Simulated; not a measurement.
Planning a run of the program on MnS2 (1H sheet). The input:

```yaml
crystal:
  lattice:
    - [-2.62371662, 1.5148035, 0.0]
    - [0.0, -3.029607, 0.0]
    - [0.0, 0.0, 30.0017365]
  atoms:
    - { symbol: Mn, position: [0.0, 0.0, 0.3131624804] }
    - { symbol: S, position: [0.3333333333, 0.6666666667, 0.3587671398] }
    - { symbol: S, position: [0.3333333333, 0.6666666667, 0.2675578209] }
  periodic: [true, true, false]
kpoints:
  mp_grid: { grid: [12, 12, 1] }
  band_path:
    path:
      - [0.0, 0.0, 0.0]
      - [0.5, 0.0, 0.0]
      - [0.33333333, 0.33333333, 0.0]
      - [0.0, 0.0, 0.0]
    npoints: 10
hamiltonian:
  xc: lda
scf:
  occupations: { method: gaussian, width: 0.08 }
  n_extra_bands: 19
  max_iter: 150
  lower_state_search: "off"
output:
  eigenvalues: true
  forces: true
  stress: true
  fatbands: true
  write_density: true
  write_potential: true
  elf: true
  volumetric_format: npy
```

```sh
dft run input.yaml --threads 4 --pin off --max-ram 14745MiB --backend cpu --events-out ev --progress --plain --runs-dir out
```

Q: How long will it take on 4 threads of Arm Neoverse V1, shared host, and how much memory?

It took 16 s; on shared hardware allow 7.9 s to 32 s. Peak host memory was 0.57 GiB. The sizes that set the cost: 4589 plane waves a state, 19 irreducible k points and 8 SCF cycles.

[Paths, hosts, dates, memory and timing lines, banners, echoed tables and standing remarks are left out of the program output.]

[Logs are printed without paths, hosts, clocks, repeated set-up lines and the standing remarks that a program may print on its own settings, such as how far it seeks lower states.]

[Runs of the session that timed out or met a known fault of the program may be left out.]

[Hosts, paths, dates, database ids (printed as entryN), source tags and the programs' standing remarks are cut or masked in the printed files.]
